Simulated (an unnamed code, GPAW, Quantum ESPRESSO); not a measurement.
# Effective band structure of SrMgAl4Si4 (Mg on 50 % of the Sr sites, one arrangement), part 2 of 3

Wanted: the spectral function A(k,E) of SrMgAl4Si4 (Mg on 50 % of the Sr sites, one arrangement) along the parent's path.

unnamed code, Quantum ESPRESSO 7.5 and GPAW 26.7.0; DFT, PBEsol, plane-wave PAW, default files, scalar-relativistic (the session's first sound run).

So far: The structure; Relaxing the atoms; Unfolding onto the small cell.

The structure was built from a prototype and need not be the compound's stable phase.

### Step 3. Unfolding onto the small cell (continued)

How the area divides among the shells (%):

```csv
shell,21.2 eV,150 eV,1486.7 eV,5950 eV
Al 3s,15.5,9.0,8.2,8.7
Al 3p,6.1,12.2,1.5,0.3
Mg 3s,2.1,0.9,0.7,0.7
Si 3s,20.2,20.4,19.7,22.2
Si 3p,39.9,40.2,6.2,1.5
Sr 4p,0.0,16.3,62.7,65.2
Sr 4d*,15.2,0.5,0.4,0.1
```

Cross sections used, in Mb an electron:

```csv
shell,21.2 eV,150 eV,1486.7 eV,5950 eV
Al 3s,0.15,0.028,3.5e-4,1.0e-5
Al 3p,0.070,0.018,4.0e-5,3.1e-7
Mg 3s,0.12,0.016,1.8e-4,4.8e-6
Si 3s,0.13,0.041,5.3e-4,1.6e-5
Si 3p,0.15,0.034,8.8e-5,7.5e-7
Sr 4p,-,0.046,0.0018,5.6e-5
Sr 4d*,2.5,0.028,2.4e-4,1.8e-6
```

States with weight above 0.08 nearest the zero at Γ of the zone, within the window kept, -9.0 to 3.6 eV (levels that the program groups as degenerate share a row):

```csv
E (eV),"weight, total"
-1.26,0.97
-1.25,0.95
-0.11,0.84
0.29,0.85
0.31,0.99
0.49,0.16
0.66,0.17
0.92,0.73
1.15,0.22
1.32,0.47
```

States with weight above 0.08 nearest the zero at M of the zone, within the window kept, -9.0 to 3.6 eV (levels that the program groups as degenerate share a row):

```csv
E (eV),"weight, total"
-2.46,0.97
-2.41,0.41
-2.22,0.20
-1.19,0.09
-0.99,0.94
-0.34,0.93
1.03,0.15
1.19,0.36
2.40,0.86
2.55,0.68
```

States with weight above 0.08 nearest the zero at K of the zone, within the window kept, -9.0 to 3.6 eV (levels that the program groups as degenerate share a row):

```csv
E (eV),"weight, total"
-2.92,0.34
-2.50,0.39
-2.50,0.87
-2.28,0.61
-2.14,0.52
-1.79,0.15
-1.36,0.12
0.66,0.65
1.67,0.16
2.73,0.11
```

States with weight above 0.08 nearest the zero at A of the zone, within the window kept, -9.0 to 3.6 eV (levels that the program groups as degenerate share a row):

```csv
E (eV),"weight, total"
-2.12,0.31
-1.03,0.99
-1.01,0.99
-0.25,0.37
-0.20,0.92
-0.18,0.67
0.73,0.97
1.97,0.61
2.09,0.59
2.14,0.96
```

The largest force component on a free atom is 0.008 eV/Å, so the atoms are at rest for these settings too. At the Fermi level the DOS is 3.10 states/eV a cell, and on the broadened curves Si 3p holds 52 % of the total there.

### Step 4. The same cell in Quantum ESPRESSO

This step: DFT, PBEsol, plane waves, ultrasoft GBRV pseudopotentials, scalar-relativistic (Quantum ESPRESSO 7.5).

The main run's cell is run in Quantum ESPRESSO, with other potentials, to see which digits hang on the program.

Input file scf.in:

```
&control
  calculation = 'scf'
  prefix = 'pes'
  outdir = './tmp'
  pseudo_dir = './pp'
  tprnfor = .true.
  tstress = .true.
/
&system
  ibrav = 0
  nat = 20
  ntyp = 4
  ecutwfc = 40.0
  ecutrho = 200.0
  occupations = 'smearing'
  nbnd = 70
  smearing = 'fd'
  degauss = 0.00367
/
&electrons
  conv_thr = 1.2e-07
  mixing_beta = 0.5
  electron_maxstep = 120
/
ATOMIC_SPECIES
Mg 24.3050 mg_pbesol_v1.4.uspp.F.UPF
Sr 87.6200 sr_pbesol_v1.uspp.F.UPF
Si 28.0850 si_pbesol_v1.uspp.F.UPF
Al 26.9815 al_pbesol_v1.uspp.F.UPF
CELL_PARAMETERS angstrom
 -4.123504769 0.000000000 6.964370229
 -4.123504769 0.000000000 -6.964370229
 4.123504769 -7.142119765 0.000000000
ATOMIC_POSITIONS crystal
Mg 0.500000000 0.500000000 0.500000000
Sr 0.500000000 0.500000000 -0.000000000
Sr 0.000000000 -0.000000000 0.500000000
Mg 0.000000000 -0.000000000 -0.000000000
Si 0.459798406 0.198486437 0.170915739
Si 0.467270893 0.210971174 0.660731597
Si 0.967270893 0.710971174 0.160731597
Si 0.959798406 0.698486437 0.670915739
Si 0.532729107 0.789028826 0.339268403
Si 0.540201594 0.801513563 0.829084261
Si 0.040201594 0.301513563 0.329084261
Si 0.032729107 0.289028826 0.839268403
Al 0.649482721 0.014908513 0.167696247
Al 0.646100362 0.022025535 0.665936671
Al 0.146100362 0.522025535 0.165936671
Al 0.149482721 0.514908513 0.667696247
Al 0.353899638 0.977974465 0.334063329
Al 0.350517279 0.985091487 0.832303753
Al 0.850517279 0.485091487 0.332303753
Al 0.853899638 0.477974465 0.834063329
K_POINTS automatic
6 6 4 0 0 0
```

Launch:

```console
OMP_NUM_THREADS=1 mpirun -n 8 pw.x -nk 8 -in scf.in > scf.out
```

This step gave:

* free energy: -7079.6084 eV
* Fermi energy: 6.824 eV
* pressure: 0.248 GPa

The run ends at a pressure of 0.25 GPa, with forces up to 0.016 eV/Å.

### Step 5. Projected DOS and spectra

projwfc.x splits the states by atom and shell, which the spectra need, since each shell has its own cross section.

Input file projwfc.in:

```
&projwfc
  prefix = 'pes'
  outdir = './tmp'
  filpdos = 'pes'
  ngauss = 0
  degauss = 0.00735
  DeltaE = 0.05
  Emin = -23.18
  Emax = 18.82
/
```

Launch:

```console
OMP_NUM_THREADS=1 mpirun -n 8 projwfc.x -in projwfc.in > projwfc.out
```

Numbers from this step:

* share of occupied states in no projected shell: 0.0086 of the occupied states in the window
* DOS at the Fermi level: 3.252 states/eV/cell

The DOS has structure finer than the step of the table below, so its rows give means over 1 eV, whole bins alone (the curve runs from -18.8 to 3.32 eV). Peaks (eV: height): total -17.0: 45.3, -7.7: 15.7, -2.5: 13.3, 2.6: 14.4; Si 3p -5.6: 3.39, -4.2: 3.57, -2.5: 6.56, -1.1: 8.52; Al 3p -7.7: 5.19, -2.5: 4.63, -2.0: 3.42, 2.6: 4.43; Si 3s -8.7: 2.89, -7.7: 7.84, -4.4: 1.20; Al 3s -10.0: 0.971, -8.8: 1.40, -5.6: 2.54, 1.2: 2.14.

* holds the states left over by the projection beside any projected weight of its own. Table of DOS by E, zero at the Fermi level; means over each step; 7 of 11 lines; values in states/eV/cell:

```csv
E (eV),total,Si 3p,Al 3p,Si 3s,Al 3s,Sr 4d,Sr 5p
-18,0,0,0,0,0,0,0
-17,12.0,0.229,0.126,0.0598,0.0186,0.0246,0.0461
-16,7.7e-4,0,0,0,0,0,1.6e-5
-15,0,0,0,0,0,0,0
-14,0,0,0,0,0,0,0
-13,0,0,0,0,0,0,0
-12,0,0,0,0,0,0,0
-11,0.192,0.0103,0.0102,0.0640,0.0666,0.00127,0.0102
-10,2.83,0.235,0.419,0.872,0.782,0.0733,0.283
-9,4.88,0.378,1.22,1.67,0.866,0.237,0.338
-8,7.72,0.216,2.37,3.61,0.353,0.423,0.538
-7,0.376,0.00498,0.125,0.198,0.00347,0.0195,0.0212
-6,2.95,1.21,0.347,0.0955,0.875,0.198,0.145
-5,6.86,2.81,0.946,0.666,1.49,0.454,0.187
-4,7.16,2.94,1.65,0.885,0.864,0.371,0.148
-3,8.76,4.17,2.90,0.363,0.403,0.396,0.240
-2,10.9,5.83,3.05,0.363,0.330,0.771,0.169
-1,9.31,6.20,1.67,0.217,0.145,0.589,0.146
0,3.45,1.74,0.548,0.174,0.359,0.339,0.0278
1,8.05,1.15,1.98,0.663,1.48,1.09,0.136
2,10.7,1.82,3.01,0.749,1.34,1.53,0.232
```

Simulated valence spectra by photon energy, shown to 13 eV, since a deeper line would dwarf them at some energies; the 100 % can be that line's tail at the edge; this run's widths, added to any smearing of the DOS itself: Gaussian 0.45 eV, Lorentzian 0.2 eV plus 0.08 an eV of depth. The intensity by binding energy, zero at the Fermi level; values in % of the maximum within 13 eV:

```csv
binding energy (eV),21.2 eV,60 eV,1486.7 eV,8047.8 eV,9251.7 eV
-1.0,3.05,3.45,3.61,2.63,2.58
-0.5,5.92,6.37,5.72,3.74,3.65
0.0,25.3,25.5,19.0,10.2,9.90
0.5,51.4,58.6,37.4,17.1,16.4
1.0,82.8,93.0,58.2,25.9,24.8
1.5,99.5,99.3,66.3,31.2,30.1
2.0,93.5,96.9,67.4,34.9,33.8
2.5,80.4,94.6,66.6,37.3,36.3
3.0,63.3,79.7,59.7,36.7,36.0
3.5,51.3,66.7,59.5,42.6,42.0
4.0,55.8,67.0,71.2,56.1,55.6
4.5,59.7,67.4,78.3,63.9,63.4
5.0,57.4,60.9,73.4,60.0,59.6
5.5,50.4,51.7,63.6,51.8,51.3
6.0,29.4,30.6,40.3,33.8,33.5
6.5,15.5,17.4,27.5,25.2,25.1
7.0,18.2,22.0,39.9,38.9,38.8
7.5,35.3,43.3,81.8,81.5,81.4
8.0,41.9,51.9,98.8,98.9,98.9
8.5,36.1,46.2,87.6,87.8,87.8
9.0,30.3,38.8,74.0,73.8,73.8
9.5,22.8,30.3,59.5,59.6,59.5
10.0,16.4,23.6,48.7,49.4,49.4
10.5,10.2,15.8,35.5,36.5,36.4
11.0,5.55,8.97,23.3,24.0,23.9
11.5,-,5.68,18.2,18.7,18.5
12.0,-,4.38,17.4,17.9,17.6
12.5,-,3.88,18.7,19.3,19.0
```

Maxima picked by a test of local sharpness, so broad peaks and shoulders can be missing; peaks within 0.45 eV of a curve's cut are left out. Valence peaks, by row:

```csv
photon energy (eV),binding energy (eV),height (% of the maximum within 13 eV),main shell,its share (%)
21.2,7.854,42.75,Sr 4d,56.58
21.2,4.454,59.78,Sr 4d,54.67
21.2,1.604,100,Sr 4d,62.25
60,16.9,53.03,Sr 4p,95.56
60,7.904,52.58,Si 3s,61.22
60,4.254,68.57,Si 3p,50.04
60,1.304,100,Si 3p,75.11
1487,16.9,466.4,Sr 4p,99.47
1487,7.904,100,Si 3s,76.78
1487,4.454,78.35,Si 3s,35.69
8048,16.9,486.7,Sr 4p,99.59
8048,7.904,100,Si 3s,82.64
8048,4.554,63.97,Si 3s,45.97
8048,2.504,37.29,Si 3s,40.63
9252,16.9,474.9,Sr 4p,99.58
9252,7.904,100,Si 3s,82.85
9252,4.554,63.52,Si 3s,46.42
9252,2.504,36.35,Si 3s,41.79
```

Spectra as before, but with a recipe of its own (widths, and in some runs the light), which changes peak heights and what is resolved: Gaussian 0.45 eV, Lorentzian 0.2 eV plus 0.08 times the binding energy, unpolarised light, analyser at 60°, Fermi edge at 300 K; some photon energies differ too.

### Step 6. Quantum ESPRESSO: bands

The bands are solved at chosen points on the fixed potential, and their plane-wave coefficients give each state's weight in the small cell's zone.

bands.in, as its differences from scf.in of step 4:

```diff
@@ -1,3 +1,3 @@
 &control
-  calculation = 'scf'
+  calculation = 'bands'
   prefix = 'pes'
@@ -5,4 +5,3 @@
   pseudo_dir = './pp'
-  tprnfor = .true.
-  tstress = .true.
+  verbosity = 'high'
 /
@@ -23,2 +22,3 @@
   electron_maxstep = 120
+  diago_full_acc = .true.
 /
@@ -54,3 +54,12 @@
 Al 0.853899638 0.477974465 0.834063329
-K_POINTS automatic
-6 6 4 0 0 0
+K_POINTS crystal
+44
+ 0.00000000 0.00000000 0.00000000 1
+ -0.05000000 -0.05000000 0.00000000 1
+ -0.10000000 -0.10000000 0.00000000 1
+ -0.15000000 -0.15000000 0.00000000 1
+ -0.20000000 -0.20000000 0.00000000 1
+ -0.25000000 -0.25000000 0.00000000 1
+ ! [... 36 more points ...]
+ 0.13888917 0.13888917 0.44444500 1
+ 0.16666700 0.16666700 0.33333400 1
```

Launch:

```console
OMP_NUM_THREADS=1 mpirun -n 8 pw.x -nk 8 -in bands.in > bands.out
```

A(k,E), total over k along the path and E. Zero: Fermi level.

Values in eV⁻¹, 12 rows by 16 columns, each cell a mean:
```
2.66 2.59 1.84 1.02 1.11 1.25 1.99 1.89 2.80 2.08 1.35 2.12 0.88 0.63 0.90 0.84
2.47 1.62 1.18 1.15 0.94 0.36 1.02 2.33 2.26 2.67 2.49 1.29 1.20 0.62 0.97 1.15
1.60 0.97 0.44 0.57 0.76 0.49 0.46 0.65 1.46 1.15 0.95 1.16 1.21 1.87 2.11 1.32
2.26 1.45 0.93 0.75 0.37 0.25 0.19 0.52 1.96 2.26 1.59 0.62 0.78 1.10 0.40 0.16
1.35 1.05 1.35 1.12 0.39 0.18 0.48 1.23 1.26 1.98 1.99 1.22 1.14 1.55 1.13 0.90
0.86 1.34 1.25 1.18 1.42 1.53 1.35 1.11 1.02 0.53 0.73 1.89 1.77 1.42 1.42 1.04
0.13 0.63 0.79 1.41 1.35 1.10 1.02 0.99 0.33 0.14 0.94 1.20 0.89 0.75 0.94 0.83
0.07 0.55 1.07 0.67 0.88 0.78 1.43 0.89 0.10 0.25 0.52 0.73 0.92 0.17 0.36 0.99
0.56 0.76 0.86 0.67 1.11 1.91 1.17 0.83 0.60 0.53 0.10 0.08 0.70 0.94 1.00 1.52
0.36 0.13 0.25 0.74 0.50 0.18 0.18 0.10 0.32 0.19 0.03 0.04 0.13 0.80 0.79 0.37
0.09 0.15 0.49 0.43 0.42 0.36 0.66 0.27 0.09 0.06 0.02 0.04 0.12 0.51 0.57 0.43
0.77 0.74 0.44 0.99 1.26 1.42 0.59 0.63 0.77 0.58 0.05 0.36 0.75 0.82 1.08 1.36
```
Columns: k along the path (Å⁻¹) from 0 to 4.24 (not evenly spaced); rows upwards: E (eV) from -8.7 to 3.7.

Peaks of A(k,E) at the labelled points: for each region the eleven nearest the zero at most, each over 6 % of that point's highest, and the highest may be left out; weight and spread sum the levels within three half widths or 0.3 eV, so near peaks share levels. Peaks of the spectral function, the first 40 of 62 rows:

```csv
point,weight on,E (eV),A (1/eV),weight near the peak,rms spread of levels (eV)
Γ,total,-8.36,2.025,0.953,0.021
Γ,total,-5.72,1.419,0.651,0.027
Γ,total,-5.12,0.879,0.366,0
Γ,total,-1.26,4.318,2.034,0.031
Γ,total,-0.1,2.45,2.685,0.192
Γ,total,0.3,4.505,3.028,0.222
Γ,total,0.9,2.344,1.758,0.264
Γ,total,1.28,1.71,1.415,0.19
Γ,total,2.64,5.438,3.58,0.134
Γ,total,3.26,2.611,1.76,0.207
M,total,-8.68,2.193,0.999,0.001
M,total,-7.8,2.177,0.997,0.017
M,total,-5.8,2.232,1.07,0.085
M,total,-4.6,2.143,0.965,0
M,total,-3.12,2.208,0.921,0
M,total,-2.48,3.631,1.941,0.091
M,total,-1,2.376,1.088,0.049
M,total,-0.34,2.146,0.93,0
M,total,1.16,1.044,0.586,0.137
M,total,2.44,2.725,1.545,0.075
M,total,3.48,1.992,1.002,0.079
K,total,-5.04,4.423,2.909,0.185
K,total,-4.66,2.651,2.96,0.19
K,total,-3.76,0.433,0.106,0
K,total,-2.9,1.214,1.588,0.17
K,total,-2.5,3.41,2.732,0.227
K,total,-1.38,0.433,0.257,0.213
K,total,0.66,1.42,0.651,0
K,total,1.66,0.429,0.165,0
K,total,2.32,0.286,0.181,0.212
K,total,2.84,0.515,0.355,0.203
K,total,3.4,1.444,1.467,0.198
A,total,-3.56,1.788,0.769,0
A,total,-2.96,1.843,0.882,0.085
A,total,-2.12,0.869,0.334,0.092
A,total,-1.02,4.481,2.061,0.023
A,total,-0.2,4.318,1.966,0.023
A,total,0.72,2.293,0.974,0
A,total,2.1,4.314,3.077,0.184
A,total,3.3,1.9,0.8,0
```

Levels are drawn here with a half width of 0.15 eV, so heights of A(k,E) don't compare between steps with other widths.

### Step 7. GPAW, plane waves

This step: DFT, PBEsol, PAW datasets of GPAW, plane waves, scalar-relativistic (GPAW 26.7.0).

GPAW, with its own PAW datasets and plane waves, is a further check on the main run's cell.

Input file run.py:

```python
import json
import numpy as np
from ase import Atoms
from ase.parallel import paropen
from gpaw import GPAW, PW, FermiDirac, Mixer, MixerDif, setup_paths

setup_paths.insert(0, '.')
atoms = Atoms(['Mg', 'Sr', 'Sr', 'Mg', 'Si', 'Si', 'Si', 'Si', 'Si', 'Si', 'Si', 'Si', 'Al', 'Al', 'Al', 'Al', 'Al', 'Al', 'Al', 'Al'],
              cell=[[-4.123505, 0.0, 6.96437], [-4.123505, 0.0, -6.96437], [4.123505, -7.14212, 0.0]],
              scaled_positions=[[0.5, 0.5, 0.5], [0.5, 0.5, -0.0], [0.0, -0.0, 0.5], [0.0, -0.0, -0.0], [0.459798, 0.198486, 0.170916], [0.467271, 0.210971, 0.660732], [0.967271, 0.710971, 0.160732], [0.959798, 0.698486, 0.670916], [0.532729, 0.789029, 0.339268], [0.540202, 0.801514, 0.829084], [0.040202, 0.301514, 0.329084], [0.032729, 0.289029, 0.839268], [0.649483, 0.014909, 0.167696], [0.6461, 0.022026, 0.665937], [0.1461, 0.522026, 0.165937], [0.149483, 0.514909, 0.667696], [0.3539, 0.977974, 0.334063], [0.350517, 0.985091, 0.832304], [0.850517, 0.485091, 0.332304], [0.8539, 0.477974, 0.834063]],
              pbc=(True, True, True))
params = dict(mode=PW(420),
              xc='PBEsol',
              kpts={'size': (6, 6, 4), 'gamma': True},
              occupations=FermiDirac(0.05),
              nbands=-22,
              maxiter=200,
              txt='gs.txt')
atoms.calc = calc = GPAW(**params)
atoms.get_potential_energy()
ef = calc.get_fermi_level()
nk, ns = len(calc.get_ibz_k_points()), calc.get_number_of_spins()
out = dict(free=atoms.get_potential_energy(force_consistent=True), ef=ef, nel=calc.get_number_of_electrons(), cell=atoms.cell[:], frac=atoms.get_scaled_positions(wrap=False),
           eig=[[calc.get_eigenvalues(k, s) for k in range(nk)] for s in range(ns)], forces=atoms.get_forces(apply_constraint=False))
out['site_potential'] = calc.get_atomic_electrostatic_potentials()
dos = calc.dos(shift_fermi_level=False)
e = ef + np.arange(-30, 12, 0.05)
out['e'], out['dos'] = e - ef, dos.raw_dos(e, width=0.1)
kpts = [[0.0, 0.0, 0.0], [-0.05, -0.05, 0.0], [-0.1, -0.1, 0.0], [-0.15, -0.15, 0.0], ..., [0.166667, 0.166667, 0.333334]]  # list cut here
bands = calc.fixed_density(kpts=kpts, symmetry='off', txt='bands.txt', convergence={'bands': -5})
out['band_e'] = [[bands.get_eigenvalues(k, s) for k in range(len(kpts))] for s in range(ns)]
bands.write('bands.gpw', mode='all')
with paropen('out.json', 'w') as f:
    json.dump(out, f, default=lambda a: a.tolist())
```

Launch:

```console
gpaw-setup -f PBEsol Mg > setup.log
gpaw-setup -f PBEsol Sr > setup.log
gpaw-setup -f PBEsol Si > setup.log
gpaw-setup -f PBEsol Al > setup.log
OMP_NUM_THREADS=1 mpirun -n 8 gpaw python run.py > run.log
```

This step gave:

```
free energy            : -88.5325 eV
Fermi energy           : 5.609 eV
DOS at the Fermi level : 3.093 states/eV/cell
```

A(k,E), total over k along the path and E. Zero: Fermi level.

Ten even steps from '0' (0.02 eV⁻¹) to '9' (3.84 eV⁻¹), each cell a mean:
```
797433133213644976434533100131
964533431200365399877332111233
232121012101246622343124211322
453101112000012342113422346744
422200111121100134331134466210
863231010000001387521001331000
344523310000014533464321110000
222243320000132223564123443221
543122121101322355434523334334
123423224435313210112564223332
011323543463122200112235554320
002121354222232100023311112222
001123112001221000022441000211
000223101213521000100022000033
001331333454242000100002200011
112121111453311111000001233345
210002332101000121000000244431
000000000000000000000000000000
000000000000000000000000000000
000012111112210000000000122211
112221233452122110000002222236
221000233212000122100121023321
```
Columns: k along the path (Å⁻¹) from 0 to 4.24 (not evenly spaced); rows upwards: E (eV) from -8.7 to 3.13.

Peaks of A(k,E) at the labelled points: for each region the eleven nearest the zero at most, each over 6 % of that point's highest, and the highest may be left out; weight and spread sum the levels within three half widths or 0.3 eV, so near peaks share levels. Peaks of the spectral function, the first 40 of 57 rows:

```csv
point,weight on,E (eV),A (1/eV),weight near the peak,rms spread of levels (eV)
Γ,total,-8.34,2.042,0.96,0.019
Γ,total,-5.72,1.398,0.642,0.025
Γ,total,-5.12,0.86,0.358,0
Γ,total,-1.26,4.31,2.026,0.028
Γ,total,-0.1,2.457,2.698,0.191
Γ,total,0.3,4.506,3.016,0.222
Γ,total,0.9,2.323,1.757,0.259
Γ,total,1.28,1.75,1.438,0.185
Γ,total,2.62,5.292,3.596,0.134
M,total,-8.66,2.196,1.003,0.001
M,total,-7.78,2.178,0.993,0.015
M,total,-5.8,2.216,1.064,0.083
M,total,-4.6,2.152,0.97,0
M,total,-3.12,2.223,0.928,0
M,total,-2.46,3.629,1.934,0.09
M,total,-1,2.358,1.079,0.05
M,total,-0.34,2.147,0.932,0
M,total,1.18,1.02,0.577,0.136
M,total,2.44,2.719,1.551,0.076
K,total,-7.96,4.103,2.004,0.065
K,total,-5.04,4.438,2.909,0.183
K,total,-4.66,2.662,2.96,0.188
K,total,-3.74,0.423,0.101,0
K,total,-2.88,1.22,1.608,0.17
K,total,-2.48,3.446,2.735,0.226
K,total,-1.4,0.416,0.25,0.211
K,total,0.66,1.414,0.65,0
K,total,1.68,0.392,0.153,0
K,total,2.82,0.441,0.336,0.204
A,total,-3.56,1.791,0.772,0
A,total,-2.96,1.858,0.866,0.05
A,total,-2.12,0.853,0.325,0.088
A,total,-1.02,4.485,2.059,0.022
A,total,-0.2,4.314,1.958,0.021
A,total,0.74,2.298,0.978,0
A,total,2.12,4.347,3.093,0.182
L,total,-7.68,2.196,1.007,0.017
L,total,-5.82,2.384,1.936,0.203
L,total,-5.42,2.292,1.936,0.203
L,total,-2.42,2.678,2.066,0.147
```

The DOS has structure finer than the step of the table below, so its rows give means over 0.5 eV, whole bins alone (the curve runs from -18.3 to 2.7 eV). Peaks (eV: height): -16.90: 53.1, -7.70: 15.1, -2.50: 13.6.

Table of DOS by E, zero at the Fermi level; means over each step:

```csv
E (eV),DOS (states/eV/cell)
-18.0,0
-17.5,0.00955
-17.0,22.4
-16.5,1.63
-16.0,0
-15.5,0
-15.0,0
-14.5,0
-14.0,0
-13.5,0
-13.0,0
-12.5,0
-12.0,0
-11.5,0
-11.0,0.00870
-10.5,1.49
-10.0,3.02
-9.5,3.39
-9.0,4.50
-8.5,6.01
-8.0,6.81
-7.5,6.76
-7.0,7.0e-4
-6.5,0
-6.0,1.82
-5.5,7.33
-5.0,6.78
-4.5,7.63
-4.0,7.13
-3.5,6.31
-3.0,8.91
-2.5,11.3
-2.0,10.5
-1.5,10.7
-1.0,10.4
-0.5,5.36
0.0,3.20
0.5,3.83
1.0,8.38
1.5,10.3
2.0,10.3
```

Levels are drawn here with a half width of 0.15 eV, so heights of A(k,E) don't compare between steps with other widths.

(Continued in part 3 of 3.)

[Logs are printed without paths, hosts, clocks, repeated set-up lines and the standing remarks that a program may print on its own settings, such as how far it seeks lower states.]

[Hosts, paths, dates, database ids (printed as entryN), source tags and the programs' standing remarks are cut or masked in the printed files.]

[Maps of the electrostatic potential energy from the unnamed code leave out the sawtooth potential of an applied field or a dipole correction, so their vacuum need not be flat; work functions include it.]
